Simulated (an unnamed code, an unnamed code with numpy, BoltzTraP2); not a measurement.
# CdPbO2 (invented, alpha-NaFeO2 type): deformation potentials from strained cells, part 2 of 2

Aim: how do the band edges of CdPbO2 (invented, alpha-NaFeO2 type) move and split under small strains? The cell was relaxed beforehand at this level; its volume lies 0.3 % under that of the starting entry.

unnamed code; DFT PBEsol, scalar-relativistic, plane waves, PAW.

So far. Step 5 (Strained cell: uniform, -0.5 %): The pressure is 1.86 GPa.

## (8) Strained cell: along z, +0.5 % (continued)

From the run's Fermi level; bands 1 to 23 are filled. Levels at the listed points:

| k1 | k2 | k3 | band 21 (eV) | band 22 (eV) | band 23 (eV) | band 24 (eV) | band 25 (eV) | band 26 (eV) |
| --- | --- | --- | --- | --- | --- | --- | --- | --- |
| 0.5 | 0.5 | 0.5 | -1.567 | -1.567 | -0.6398 | 0.029 | 6.264 | 7.059 |
| 0 | -0.2318 | 0.2318 | -3.171 | -1.538 | -0.1331 | 2.056 | 4.375 | 5.056 |
| -0.2318 | 0 | 0.2318 | -3.171 | -1.538 | -0.1331 | 2.056 | 4.375 | 5.056 |
| -0.2318 | 0.2318 | 0 | -3.171 | -1.538 | -0.1331 | 2.056 | 4.375 | 5.056 |

## (9) Strained cell: along z, -0.5 %

The same strain reversed: the difference of the two runs gives the linear term.

The cell differs from the one that the last finished run ended in (a 6.080 → 6.026 Å, b 6.080 → 6.026 Å, c 6.080 → 6.026 Å, α 33.3 → 33.6°, β 33.3 → 33.6°, γ 33.3 → 33.6°).

The input, input.yaml:

```yaml
crystal:
  lattice:
    - [1.7429723495, 1.0063053884, 5.6796853881]
    - [-1.7429723495, 1.0063053884, 5.6796853881]
    - [0.0, -2.0126112771, 5.6796853003]
  atoms:
    - { symbol: Cd, position: [1.0, 0.0, 0.0] }
    - { symbol: Pb, position: [0.5, 0.5, 0.5] }
    - { symbol: O, position: [0.2597428841, 0.2597428841, 0.2597428841] }
    - { symbol: O, position: [0.7402571159, 0.7402571159, 0.7402571159] }
kpoints:
  mp_grid: { grid: [9, 9, 9] }
hamiltonian:
  xc: pbesol
scf:
  occupations: { method: gaussian, width: 0.01 }
  n_extra_bands: 7
output:
  forces: true
  stress: true
  eigenvalues: true
  eigenstates:
    kpoints:
      - [0.5, 0.5, 0.5]
      - [0.0, -0.231831925, 0.231831925]
      - [-0.231831925, 0.0, 0.231831925]
      - [-0.231831925, 0.231831925, 0.0]
  write_potential: true
  volumetric_format: npy
relax:
  adjacent_minimum: "off"
  f_tol: 0.002
  max_steps: 30
```

Run with:

```bash
$ dft run input.yaml --threads 2 --pin off --max-ram 5120MiB --backend cpu --events-out ev --progress --plain --runs-dir out
```

Numbers of over 12 decimals in the logs are rounded to 6 here.

The program printed:

```text
[...]
Crystal: 4 atoms, lattice volume = 59.772 Å³
Basis set: ecut = 420 eV, 1141 PW (Γ), FFT grids on a1−a2, a2, −a2+a3, exchange–correlation on 48×90×48 points (8 copies of the dense FFT grid, shifted against one another)
Bands: 30, of which v1, the nominal top of the filled ones, is band 23 counted from 1 (22 counted from 0)
Symmetry: 12 space group operations
[...]
--- Relaxed structure (3 steps of the walk, 3 accepted, 0 SCFs on fresh bases) ---
  F+E_penalty+E_count = -21059.45196636 eV   max|allowed force component| = 7.972e-6 eV/Å
  atoms:
    - { symbol: Cd, position: [1.0, 5.551115123125783e-17, 0.0] }
    - { symbol: Pb, position: [0.500000, 0.500000, 0.5] }
    - { symbol: O, position: [0.259806, 0.259806, 0.259806] }
    - { symbol: O, position: [0.740194, 0.740194, 0.740194] }
[key lines of the parts left out:]
SCF converged after 7 iterations
Free energy (F): -21059.451966 eV
Fermi energy:    12.027761 eV
P = ⅓ Tr σ = 0.6053 GPa (6.053 kbar)
```

It took 4.3 s on 2 threads of AMD EPYC 9R45, shared host; peak memory 0.47 GiB.

From the run's Fermi level; bands 1 to 23 are filled. Levels at the listed points:

| k1 | k2 | k3 | band 21 (eV) | band 22 (eV) | band 23 (eV) | band 24 (eV) | band 25 (eV) | band 26 (eV) |
| --- | --- | --- | --- | --- | --- | --- | --- | --- |
| 0.5 | 0.5 | 0.5 | -1.611 | -1.611 | -0.638 | 0.0204 | 6.308 | 7.192 |
| 0 | -0.2318 | 0.2318 | -3.229 | -1.563 | -0.1243 | 2.081 | 4.403 | 5.049 |
| -0.2318 | 0 | 0.2318 | -3.229 | -1.563 | -0.1243 | 2.081 | 4.403 | 5.049 |
| -0.2318 | 0.2318 | 0 | -3.229 | -1.563 | -0.1243 | 2.081 | 4.403 | 5.049 |

## (10) Deformation potentials

Levels of different cells share no zero. Differences between bands need none; single edges are taken against a deep semicore band.

This step: DFT PBEsol, scalar-relativistic, plane waves, PAW (unnamed code with numpy post-processing).

Numbers from this step:

```yaml
modulus_for_uniform_scaling_voigt: 119.7 GPa
conduction_volume_potential: -1.39 eV, from the deepest semicore band
valence_volume_potential: -1.76 eV, from the deepest semicore band
longitudinal_constants: 168.4, 168.4, 175.8 GPa, along x, y and z of the run's Cartesian frame, ions relaxed
effective_acoustic_potentials: 1.58, 2.82 eV, electrons and holes, as the scattering model takes them: the volume part, with a shear part where a uniaxial potential or b and d were obtained; below cubic symmetry the r.m.s. over the strain directions that were run, each counted once
bulk_modulus: 119.7 GPa
volume_deformation_potential_of_the_gap: 0.37 eV, dE_gap/dlnV
pressure_coefficient_of_the_gap: -3 meV/GPa
```

Central differences at +-0.005; hydro per unit volume strain; mean over a degenerate set; potential at the nuclei: smooth potential under a Gaussian of 0.2 Å, mean over atoms; neither reference gives absolute potentials. Deformation, by row:

| strain | band | point | kx (Å⁻¹) | ky (Å⁻¹) | kz (Å⁻¹) | dE/d(strain), from the electrostatic potential at the nuclei (eV) | the same from the deepest semicore band (eV) | lowest branch less the mean (eV) | highest branch less the mean (eV) |
| --- | --- | --- | --- | --- | --- | --- | --- | --- | --- |
| hydro | conduction | T | 0 | 0 | -0.55 | - | -1.39 | - | - |
| hydro | valence | Γ-S_0 0.67 | 0.418 | -0.724 | 0 | - | -1.76 | - | - |
| xx | conduction | T | 0 | 0 | -0.55 | - | -1.113 | - | - |
| xx | valence | Γ-S_0 0.67 | 0.418 | -0.724 | 0 | - | -1.733 | - | - |
| xx | valence | Γ-S_0 0.67 | -0.836 | 0 | 0 | - | 1.043 | - | - |
| zz | conduction | T | 0 | 0 | -0.55 | - | -1.939 | - | - |
| zz | valence | Γ-S_0 0.67 | 0.418 | -0.724 | 0 | - | -3.678 | - | - |

One per cent more volume, by uniform scaling, moves the gap of 0.15 eV by +4 meV.

## (11) Results

| Property | Result |
| --- | --- |
| modulus for uniform scaling (Voigt) | 119.7 GPa |
| conduction volume potential | -1.39 eV, from the deepest semicore band |
| valence volume potential | -1.76 eV, from the deepest semicore band |
| longitudinal constants | 168.4, 168.4, 175.8 GPa, along x, y and z of the run's Cartesian frame, ions relaxed |
| effective acoustic potentials | 1.58, 2.82 eV, electrons and holes, as the scattering model takes them: the volume part, with a shear part where a uniaxial potential or b and d were obtained; below cubic symmetry the r.m.s. over the strain directions that were run, each counted once |
| bulk modulus | 119.7 GPa |
| volume deformation potential of the gap | 0.37 eV, dE_gap/dlnV |
| pressure coefficient of the gap | -3 meV/GPa |

The gap changes by 0.37 eV per unit of uniform volume strain, and by -3 meV per GPa of hydrostatic pressure. Uniform shrinking of the cell narrows the gap. Differences between bands need no reference. Shifts of a single edge depend on the reference, and the one used here is not absolute. Spin–orbit coupling is left out, which can shift and split bands of the heavier elements. The structure was built on a prototype and is not known to exist; its stability against other structures was not tested. Heavy hole masses rest on level differences of a few meV, which the changing plane-wave count disturbs at this cutoff; they can be off by a quarter.

[Launcher and loader lines and one remark on files are left out of these logs.]

[Logs are printed without paths, hosts, clocks, repeated set-up lines and the standing remarks that a program may print on its own settings, such as how far it seeks lower states.]

[Hosts, paths, dates, database ids (printed as entryN), source tags and the programs' standing remarks are cut or masked in the printed files.]
